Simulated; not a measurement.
**Simulated STM of Co monolayer on Ru(0001), started ferromagnetic**

What would an STM show on Co monolayer on Ru(0001), started ferromagnetic at several biases?

Program: an electronic-structure code. Level of theory: plane-wave DFT, PBE, built-in PAW, in the first sound run; inputs show where later runs differ. Results are calculated unless marked as measured.

Most raw output is cut from this account.

### 1. Set-up

The cell holds 10 atoms: 8 Ru and 2 Co. Cell: a = 5.400 Å, b = 2.700 Å, c = 25.378 Å, α = 90.0°, β = 90.0°, γ = 60.0°. Vacuum lies along c.

### 2. Relaxing the slab

The structure is relaxed first, because levels and dipoles at a surface follow the positions of the outer atoms.

Input file input.yaml:

```yaml
crystal:
  lattice:
    - [5.4, 0.0, 0.0]
    - [1.35, 2.3382685902, 0.0]
    - [0.0, 0.0, 25.3778410959]
  atoms:
    - { symbol: Ru, position: [0.0, 0.0, 0.3349378684] }
    - { symbol: Ru, position: [0.5, 0.0, 0.3349378684] }
    - { symbol: Ru, position: [0.33333333, 0.66666667, 0.4192003551] }
    - { symbol: Ru, position: [0.83333333, 0.66666667, 0.4192003551] }
    - { symbol: Ru, position: [0.0, 0.0, 0.5034628419] }
    - { symbol: Ru, position: [0.5, 0.0, 0.5034628419] }
    - { symbol: Ru, position: [0.33333333, 0.66666667, 0.5877253287] }
    - { symbol: Ru, position: [0.83333333, 0.66666667, 0.5877253287] }
    - { symbol: Co, position: [0.0, 0.0, 0.6650621316], spin: 3.0 }
    - { symbol: Co, position: [0.5, 0.0, 0.6650621316], spin: 3.0 }
magnetization:
  spin_polarized: true
kpoints:
  mp_grid: { grid: [6, 12, 1] }
hamiltonian:
  xc: pbe
scf:
  occupations: { method: fermi_dirac, width: 0.1 }
  convergence: { dr2_threshold: 1.0e-08 }
efield:
  axis: 3
  dipole_correction: true
  ramp_position: 0.97
  ramp_width: 0.06
relax:
  f_tol: 0.015
  max_steps: 90
  constraints: [{ sites: [0, 1, 2, 3] }]
output:
  write_potential: true
  write_density: true
  volumetric_format: npy
```

The run is started by

```sh
$ dft run input.yaml --threads 8 --pin off --max-ram 12288MiB --backend cpu --events-out ev --progress --plain --runs-dir out
```

Wall time 3.8 min (8 threads of Arm Neoverse N1, shared host); peak memory 2.2 GiB; 30 min of CPU time.

Step by step:

```
step  energy less that of the first step (eV)  largest force component (eV/Å)
   1                                   0.0000                          0.2361
   2                                  -0.0082                          0.1561
   3                                  -0.0107                          0.0380
   4                                  -0.0109                          0.0042
```

The run keeps the 4 symmetry operations that it works with, so distortions that break them were not tested.

The atoms that moved most (Å):

| atom | dx | dy | dz | length |
| --- | --- | --- | --- | --- |
| Co10 | 0.000 | 0.000 | 0.055 | 0.055 |
| Co9 | 0.000 | 0.000 | 0.055 | 0.055 |
| Ru7 | 0.000 | 0.000 | 0.025 | 0.025 |
| Ru8 | 0.000 | 0.000 | 0.025 | 0.025 |
| Ru5 | 0.000 | 0.000 | 0.017 | 0.017 |
| Ru6 | 0.000 | 0.000 | 0.017 | 0.017 |

This step gave:

* energy at zero smearing: -57277.4023 eV
* total moment: 3.695 μB
* work function, upper face: 4.627 eV
* work function, lower face: 5.064 eV
* dipole along the normal: 0.03051 e·Å
* step between the vacuum levels: -0.4372 eV

Site moment by atom:

| atom | site moment (μB) |
| --- | --- |
| Ru1 | 0.07 |
| Ru2 | 0.07 |
| Ru3 | 0.01 |
| Ru4 | 0.01 |
| Ru5 | -0.06 |
| Ru6 | -0.06 |
| Ru7 | 0.15 |
| Ru8 | 0.15 |
| Co9 | 1.72 |
| Co10 | 1.72 |

The relaxation took 4 steps and lowered the energy by 0.011 eV; the largest force on the free atoms ends at 0.0042 eV/Å.

The work function of the upper face is 4.63 eV.

### 3. Band densities for the images

This step: plane-wave DFT, PBE, built-in PAW; Tersoff-Hamann images.

In the Tersoff-Hamann model the current follows the density of the states between the Fermi level and the bias, at the tip's place. That density is a faint tail, so the mesh is dense, empty bands are added and converged tightly, and narrow windows give the spectrum.

Input file input.yaml:

```yaml
crystal:
  lattice:
    - [5.4, 0.0, 0.0]
    - [1.35, 2.3382685902, 0.0]
    - [0.0, 0.0, 25.3778410959]
  atoms:
    - { symbol: Ru, position: [0.0, 0.0, 0.3349378684] }
    - { symbol: Ru, position: [0.5, 0.0, 0.3349378684] }
    - { symbol: Ru, position: [0.33333333, 0.66666667, 0.4192003551] }
    - { symbol: Ru, position: [0.83333333, 0.66666667, 0.4192003551] }
    - { symbol: Ru, position: [-1.6e-09, 1.6e-09, 0.5041210067] }
    - { symbol: Ru, position: [0.4999999984, 1.6e-09, 0.5041210067] }
    - { symbol: Ru, position: [0.3333333302, 0.6666666698, 0.5887068702] }
    - { symbol: Ru, position: [0.8333333302, 0.6666666698, 0.5887068702] }
    - { symbol: Co, position: [6.7e-09, -6.7e-09, 0.6672226377], spin: 3.0 }
    - { symbol: Co, position: [0.5000000067, -6.7e-09, 0.6672226377], spin: 3.0 }
magnetization:
  spin_polarized: true
kpoints:
  mp_grid: { grid: [12, 24, 1] }
hamiltonian:
  xc: pbe
scf:
  occupations: { method: fermi_dirac, width: 0.05 }
  convergence: { dr2_threshold: 1.0e-09 }
  n_extra_bands: 22
efield:
  axis: 3
  dipole_correction: true
  ramp_position: 0.97
  ramp_width: 0.06
output:
  band_densities:
    - { e_range: [-0.2, 0] }
    - { e_range: [-0.7, 0] }
    - { e_range: [-1.5, 0] }
    - { e_range: [0, 0.2] }
    - { e_range: [0, 0.7] }
    - { e_range: [0, 1.5] }
    - { e_range: [-2.0, -1.8] }
    - { e_range: [-1.8, -1.6] }
    - { e_range: [-1.6, -1.4] }
    - { e_range: [-1.4, -1.2] }
    - { e_range: [-1.2, -1.0] }
    - { e_range: [-1.0, -0.8] }
    - { e_range: [-0.8, -0.6] }
    - { e_range: [-0.6, -0.4] }
    - { e_range: [-0.4, -0.2] }
    - { e_range: [0.2, 0.4] }
    - { e_range: [0.4, 0.6] }
    - { e_range: [0.6, 0.8] }
    - { e_range: [0.8, 1.0] }
    - { e_range: [1.0, 1.2] }
    - { e_range: [1.2, 1.4] }
    - { e_range: [1.4, 1.6] }
    - { e_range: [1.6, 1.8] }
    - { e_range: [1.8, 2.0] }
  band_residual_tolerance: 0.0001
  dos: { projected: true, e_range: [-5, 4] }
  write_potential: true
  write_density: true
  volumetric_format: npy
```

It took 7.9 min on 8 threads; peak memory 5.6 GiB; 62 min of CPU time.

This step gave:

- energy at zero smearing: -57277.3825 eV
- total moment: 3.656 μB
- work function, upper face: 4.626 eV
- work function, lower face: 5.052 eV
- dipole along the normal: 0.02976 e·Å
- decay constant at -0.2 V: 1.099 Å⁻¹
- decay constant at -0.7 V: 1.138 Å⁻¹
- decay constant at -1.5 V: 1.188 Å⁻¹
- decay constant at +0.2 V: 1.081 Å⁻¹
- decay constant at +0.7 V: 1.076 Å⁻¹
- decay constant at +1.5 V: 1.033 Å⁻¹
- step between the vacuum levels: -0.4265 eV

Tip height over the top atom over a1 and a2. Constant current at the density 5.639e-05 e/Å^3, sample bias +0.2 V, tip polarisation 0.4 along the up spin.

Values in Å, 12 rows by 16 columns, each cell a mean:
```
3.506 3.505 3.502 3.499 3.497 3.498 3.501 3.504 3.506 3.505 3.502 3.499 3.497 3.498 3.501 3.504
3.505 3.505 3.503 3.500 3.496 3.496 3.499 3.502 3.505 3.505 3.503 3.500 3.496 3.496 3.499 3.502
3.503 3.503 3.502 3.499 3.496 3.495 3.497 3.500 3.503 3.503 3.502 3.499 3.496 3.495 3.497 3.500
3.501 3.502 3.501 3.499 3.496 3.494 3.495 3.498 3.501 3.502 3.501 3.499 3.496 3.494 3.495 3.498
3.499 3.500 3.500 3.499 3.496 3.495 3.495 3.497 3.499 3.500 3.500 3.499 3.496 3.495 3.495 3.497
3.498 3.499 3.499 3.499 3.497 3.496 3.496 3.497 3.498 3.499 3.499 3.499 3.497 3.496 3.496 3.497
3.498 3.498 3.499 3.498 3.498 3.498 3.498 3.498 3.498 3.498 3.499 3.498 3.498 3.498 3.498 3.498
3.500 3.499 3.498 3.498 3.499 3.500 3.500 3.500 3.500 3.499 3.498 3.498 3.499 3.500 3.500 3.500
3.501 3.500 3.499 3.498 3.499 3.501 3.502 3.503 3.501 3.500 3.499 3.498 3.499 3.501 3.502 3.503
3.504 3.502 3.500 3.498 3.499 3.501 3.503 3.504 3.504 3.502 3.500 3.498 3.499 3.501 3.503 3.504
3.506 3.503 3.501 3.499 3.499 3.501 3.503 3.505 3.506 3.503 3.501 3.499 3.499 3.501 3.503 3.505
3.507 3.505 3.502 3.499 3.498 3.500 3.503 3.506 3.507 3.505 3.502 3.499 3.498 3.500 3.503 3.506
```
Columns: a1 from 0 to 0.95; rows upwards: a2 from 0 to 0.95.

Tip height over the top atom over a1 and a2. Constant current at the density 1.742e-04 e/Å^3, sample bias +0.7 V, tip polarisation 0.4 along the up spin.

Ten even steps from '_' (3.492 Å) to '@' (3.510 Å):
```
@@@@##++--::::==**%%@@@@##++--::::==**%%
@@@@##++--::::--++##@@@@##++--::::--++##
%%%%##**--....::==**%%%%##**--....::==**
##%%##++--......--++##%%##++--......--++
**##**++--..__..::==**##**++--..__..::==
++****++--..____..--++****++--..____..--
==++++++--..____..::==++++++--..____..::
--======--::..__..::--======--::..__..::
::--------::........::--------::........
::------::::::....::::------::::::....::
::::::::::::::::::::::::::::::::::::::::
----::::::::------------::::::::--------
==--::::::----========--::::::----======
++==--::::--==++++++++==--::::--==++++++
**++--::::--==++******++--::::--==++****
##**==--::--==**######**==--::--==**####
%%##++--::--==**##%%%%##++--::--==**##%%
@@%%**==::::==**%%@@@@%%**==::::==**%%@@
@@%%**++--::--++##@@@@%%**++--::--++##@@
@@@@##++--::--++##@@@@@@##++--::--++##@@
```
Columns: a1 from 0 to 0.95; rows upwards: a2 from 0 to 0.95.

Tip height over the top atom over a1 and a2. Constant current at the density 4.139e-04 e/Å^3, sample bias +1.5 V.

Ten even steps from '_' (3.491 Å) to '@' (3.515 Å):
```
@@@@##++::..::--**%%@@@@##++::..::--**%%
@@@@##++::....::++##@@@@##++::....::++##
%%%%##++::..__::==**%%%%##++::..__::==**
######++::..__..::++######++::..__..::++
++****++::..____::==++****++::..____::==
==++++==::..____..::==++++==::..____..::
--======::..______::--======::..______::
::------::..______..::------::..______..
::::::::::..______..::::::::::..______..
..::::::::............::::::::..........
::..........::::::::::..........::::::::
::::......::::::::::::::......::::::::::
--::..__..::::--====--::..__..::::--====
==--::....::--==++++==--::....::--==++++
++==::....::--++****++==::....::--++****
##++--::..::--++######++--::..::--++####
%%**==::..::--++##%%%%**==::..::--++##%%
@@##++--::::--++##@@@@##++--::::--++##@@
@@%%**==::..::++##@@@@%%**==::..::++##@@
@@@@##==::..::==##@@@@@@##==::..::==##@@
```
Columns: a1 from 0 to 0.95; rows upwards: a2 from 0 to 0.95.

Tip height over the top atom over a1 and a2. Constant current at the density 4.076e-04 e/Å^3, sample bias +1.5 V, tip polarisation 0.4 along the up spin.

Values in Å, 12 rows by 16 columns, each cell a mean:
```
3.511 3.510 3.505 3.499 3.496 3.497 3.502 3.508 3.511 3.510 3.505 3.499 3.496 3.497 3.502 3.508
3.509 3.509 3.505 3.500 3.495 3.495 3.499 3.505 3.509 3.509 3.505 3.500 3.495 3.495 3.499 3.505
3.506 3.506 3.504 3.500 3.495 3.493 3.496 3.501 3.506 3.506 3.504 3.500 3.495 3.493 3.496 3.501
3.501 3.503 3.502 3.499 3.494 3.492 3.494 3.497 3.501 3.503 3.502 3.499 3.494 3.492 3.494 3.497
3.498 3.499 3.499 3.498 3.495 3.493 3.493 3.495 3.498 3.499 3.499 3.498 3.495 3.493 3.493 3.495
3.496 3.497 3.497 3.496 3.496 3.494 3.494 3.495 3.496 3.497 3.497 3.496 3.496 3.494 3.494 3.495
3.497 3.496 3.495 3.495 3.496 3.497 3.498 3.497 3.497 3.496 3.495 3.495 3.496 3.497 3.498 3.497
3.499 3.496 3.494 3.495 3.496 3.499 3.501 3.501 3.499 3.496 3.494 3.495 3.496 3.499 3.501 3.501
3.503 3.499 3.496 3.495 3.497 3.500 3.504 3.505 3.503 3.499 3.496 3.495 3.497 3.500 3.504 3.505
3.507 3.503 3.498 3.496 3.497 3.501 3.506 3.509 3.507 3.503 3.498 3.496 3.497 3.501 3.506 3.509
3.510 3.506 3.501 3.497 3.497 3.501 3.506 3.510 3.510 3.506 3.501 3.497 3.497 3.501 3.506 3.510
3.512 3.509 3.503 3.498 3.496 3.499 3.505 3.510 3.512 3.509 3.503 3.498 3.496 3.499 3.505 3.510
```
Columns: a1 from 0 to 0.95; rows upwards: a2 from 0 to 0.95.

Density over a1 and a2. Constant height 3.5 Å over the top atom, sample bias -0.2 V.

Values in units of 1e-5 e/Å³, 12 rows by 16 columns, each cell a mean:
```
5.1 5.1 5.0 5.0 5.0 5.0 5.0 5.0 5.1 5.1 5.0 5.0 5.0 5.0 5.0 5.0
5.1 5.1 5.0 5.0 5.0 5.0 5.0 5.0 5.1 5.1 5.0 5.0 5.0 5.0 5.0 5.0
5.0 5.0 5.0 5.0 5.0 4.9 5.0 5.0 5.0 5.0 5.0 5.0 5.0 4.9 5.0 5.0
5.0 5.0 5.0 5.0 5.0 4.9 4.9 5.0 5.0 5.0 5.0 5.0 5.0 4.9 4.9 5.0
5.0 5.0 5.0 5.0 5.0 4.9 4.9 5.0 5.0 5.0 5.0 5.0 5.0 4.9 4.9 5.0
5.0 5.0 5.0 5.0 5.0 5.0 5.0 5.0 5.0 5.0 5.0 5.0 5.0 5.0 5.0 5.0
5.0 5.0 5.0 5.0 5.0 5.0 5.0 5.0 5.0 5.0 5.0 5.0 5.0 5.0 5.0 5.0
5.0 5.0 5.0 5.0 5.0 5.0 5.0 5.0 5.0 5.0 5.0 5.0 5.0 5.0 5.0 5.0
5.0 5.0 5.0 5.0 5.0 5.0 5.0 5.0 5.0 5.0 5.0 5.0 5.0 5.0 5.0 5.0
5.0 5.0 5.0 5.0 5.0 5.0 5.0 5.0 5.0 5.0 5.0 5.0 5.0 5.0 5.0 5.0
5.1 5.0 5.0 5.0 5.0 5.0 5.0 5.1 5.1 5.0 5.0 5.0 5.0 5.0 5.0 5.1
5.1 5.1 5.0 5.0 5.0 5.0 5.0 5.1 5.1 5.1 5.0 5.0 5.0 5.0 5.0 5.1
```
Columns: a1 from 0 to 0.95; rows upwards: a2 from 0 to 0.95.

Local density of states 4 A over the top atom against energy, zero at the Fermi level; values in e/(Å³ eV):

```
energy (eV)  mean over the cell  over the first top atom  over the second top atom  over Co (atom 9)  over Ru (atom 7)
      -1.90              6.2e-6                   6.2e-6                    6.2e-6            6.2e-6            6.3e-6
      -1.70              8.4e-6                   8.3e-6                    8.3e-6            8.3e-6            8.6e-6
      -1.50              1.6e-5                   1.6e-5                    1.6e-5            1.6e-5            1.6e-5
      -1.30              1.3e-5                   1.2e-5                    1.2e-5            1.2e-5            1.3e-5
      -1.10              1.8e-5                   1.8e-5                    1.8e-5            1.8e-5            1.8e-5
      -0.90              2.4e-5                   2.3e-5                    2.3e-5            2.3e-5            2.5e-5
      -0.70              4.0e-5                   3.9e-5                    3.9e-5            3.9e-5            4.1e-5
      -0.50              3.8e-5                   3.8e-5                    3.8e-5            3.8e-5            3.8e-5
      -0.30              6.1e-5                   6.1e-5                    6.1e-5            6.1e-5            6.2e-5
      -0.10              8.4e-5                   8.5e-5                    8.5e-5            8.5e-5            8.4e-5
       0.10              9.9e-5                   9.9e-5                    9.9e-5            9.9e-5            9.8e-5
       0.30              9.4e-5                   9.5e-5                    9.5e-5            9.5e-5            9.4e-5
       0.50              8.8e-5                   8.9e-5                    8.9e-5            8.9e-5            8.7e-5
       0.70              9.1e-5                   9.4e-5                    9.4e-5            9.4e-5            9.0e-5
       0.90              8.6e-5                   8.8e-5                    8.8e-5            8.8e-5            8.5e-5
       1.10              1.0e-4                   1.1e-4                    1.1e-4            1.1e-4            1.0e-4
       1.30              1.1e-4                   1.1e-4                    1.1e-4            1.1e-4            1.1e-4
       1.50              1.0e-4                   1.0e-4                    1.0e-4            1.0e-4            1.0e-4
       1.70              1.6e-4                   1.6e-4                    1.6e-4            1.6e-4            1.6e-4
       1.90              1.9e-4                   1.9e-4                    1.9e-4            1.9e-4            1.9e-4
```

Spin polarisation of the vacuum states at 4 A against energy, zero at the Fermi level:

| energy (eV) | mean over the cell | over the first top atom | over the second top atom | over Co (atom 9) | over Ru (atom 7) |
| --- | --- | --- | --- | --- | --- |
| -1.90 | 0.282 | 0.312 | 0.312 | 0.312 | 0.285 |
| -1.70 | 0.598 | 0.608 | 0.608 | 0.608 | 0.594 |
| -1.50 | 0.562 | 0.575 | 0.575 | 0.575 | 0.555 |
| -1.30 | -0.0506 | 0.00118 | 0.00118 | 0.00118 | -0.0643 |
| -1.10 | -0.0568 | 0.0272 | 0.0272 | 0.0272 | -0.0835 |
| -0.90 | 0.398 | 0.478 | 0.478 | 0.478 | 0.348 |
| -0.70 | -0.232 | -0.200 | -0.200 | -0.200 | -0.259 |
| -0.50 | -0.261 | -0.250 | -0.250 | -0.250 | -0.275 |
| -0.30 | -0.850 | -0.849 | -0.849 | -0.849 | -0.852 |
| -0.10 | 0.299 | 0.300 | 0.300 | 0.300 | 0.300 |
| 0.10 | -0.0585 | -0.0567 | -0.0567 | -0.0567 | -0.0586 |
| 0.30 | -0.602 | -0.604 | -0.604 | -0.604 | -0.601 |
| 0.50 | 0.0249 | 0.0118 | 0.0118 | 0.0118 | 0.0322 |
| 0.70 | 0.0311 | 0.00873 | 0.00873 | 0.00873 | 0.0436 |
| 0.90 | 0.0380 | 0.0286 | 0.0286 | 0.0286 | 0.0446 |
| 1.10 | 0.200 | 0.196 | 0.196 | 0.196 | 0.203 |
| 1.30 | -0.0709 | -0.0721 | -0.0721 | -0.0721 | -0.0708 |
| 1.50 | -0.0141 | -0.0138 | -0.0138 | -0.0138 | -0.0150 |
| 1.70 | 0.0885 | 0.0915 | 0.0915 | 0.0915 | 0.0865 |
| 1.90 | 0.0834 | 0.0827 | 0.0827 | 0.0827 | 0.0835 |

States from 0 to 0.2 eV. The planar mean of the window's density by height over the top atom:

| height over the top atom (Å) | planar mean of the window's density (e/Å³) |
| --- | --- |
| 1.50 | 0.00290 |
| 1.75 | 0.00189 |
| 2.00 | 0.00119 |
| 2.25 | 7.4e-4 |
| 2.50 | 4.5e-4 |
| 2.75 | 2.7e-4 |
| 3.00 | 1.6e-4 |
| 3.25 | 9.8e-5 |
| 3.50 | 5.8e-5 |
| 3.75 | 3.4e-5 |
| 4.00 | 2.0e-5 |
| 4.25 | 1.1e-5 |
| 4.50 | 6.6e-6 |
| 4.75 | 3.8e-6 |
| 5.00 | 2.2e-6 |
| 5.25 | 1.2e-6 |
| 5.50 | 7.1e-7 |
| 5.75 | 4.1e-7 |
| 6.00 | 2.3e-7 |
| 6.25 | 1.3e-7 |
| 6.50 | 7.6e-8 |
| 6.75 | 4.4e-8 |

Projected DOS per atom over height of the atomic layer and energy from the Fermi level. Layers: Ru2 Ru2 Ru2 Ru2 Co2 from below.

Ten even steps from '0' (0.12 states/eV) to '9' (3.23 states/eV), each cell a mean:
```
00000
00000
00000
00000
00000
22220
45642
44444
43234
43234
31123
42239
42338
53335
75538
54439
44545
12232
43433
23230
24241
44351
```
Columns: height of the atomic layer (Å) from 8.5 to 16.9; rows upwards: energy from the Fermi level (eV) from -4.97 to 3.92.

Spin density in the ca plane at fractional y = 0.000, with atoms of Ru and Co within 0.2 Å of it.

Values in e/Å³, 8 rows by 16 columns, each cell a mean:
```
0.0 0.0 0.0 0.0 0.0 0.0 0.0 0.0 0.2 1.1 0.0 0.0 0.0 0.0 0.0 0.0
0.0 0.0 0.0 0.0 0.0 0.0 0.0 0.0 0.0 0.0 0.0 0.0 0.0 0.0 0.0 0.0
0.0 0.0 0.0 0.0 0.0 0.0 0.0 0.0 0.0 0.1 0.0 0.0 0.0 0.0 0.0 0.0
0.0 0.0 0.0 0.0 0.0 0.0 0.0 0.0 0.4 2.0 0.1 0.0 0.0 0.0 0.0 0.0
0.0 0.0 0.0 0.0 0.0 0.0 0.0 0.0 0.2 1.1 0.0 0.0 0.0 0.0 0.0 0.0
0.0 0.0 0.0 0.0 0.0 0.0 0.0 0.0 0.0 0.0 0.0 0.0 0.0 0.0 0.0 0.0
0.0 0.0 0.0 0.0 0.0 0.0 0.0 0.0 0.0 0.1 0.0 0.0 0.0 0.0 0.0 0.0
0.0 0.0 0.0 0.0 0.0 0.0 0.0 0.0 0.4 2.1 0.1 0.0 0.0 0.0 0.0 0.0
```
Columns run along c (16.0 Å, from fractional 0.31 to 0.94 of the cell), rows up along a (5.4 Å). Atoms in or near the plane, at fractional coordinates: Ru at (0.33, 0.00), Ru at (0.33, 0.50), Ru at (0.50, 0.00), Ru at (0.50, 0.50), Co at (0.67, 0.00), Co at (0.67, 0.50).

Band density in the ca plane at fractional y = 0.000, with atoms of Ru and Co within 0.2 Å of it.

Ten steps, logarithmic in the rise over the least value, from '0' (0.00 Å⁻³) to '9' (0.59 Å⁻³), each cell a mean:
```
55653100100244442101101378631100000000000000
34432111111123321111111134321000000000000000
22211122221011110122221111111000000000000000
11110123321001100123321011110000000000000000
23321112221112211112211122211000000000000000
45553101111134431111111256531000000000000000
56664100000245542100001489742100000000000000
55653100100244442101101378631100000000000000
34432111111123321111111234321000000000000000
22211122221011110122221111111000000000000000
11110123321001100123321011110000000000000000
23321112221112211112211122211000000000000000
45553101111134431111111256531000000000000000
56664100000245542100001489742100000000000000
```
Columns run along c (16.0 Å, from fractional 0.31 to 0.94 of the cell), rows up along a (5.4 Å). Atoms in or near the plane, at fractional coordinates: Ru at (0.33, 0.00), Ru at (0.33, 0.50), Ru at (0.50, 0.00), Ru at (0.50, 0.50), Co at (0.67, 0.00), Co at (0.67, 0.50).

[end of part 1 of 2]

[Logs are printed without paths, hosts, clocks, repeated set-up lines and the standing remarks that a program may print on its own settings, such as how far it seeks lower states.]

[Hosts, paths, dates, database ids (printed as entryN), source tags and the programs' standing remarks are cut or masked in the printed files.]
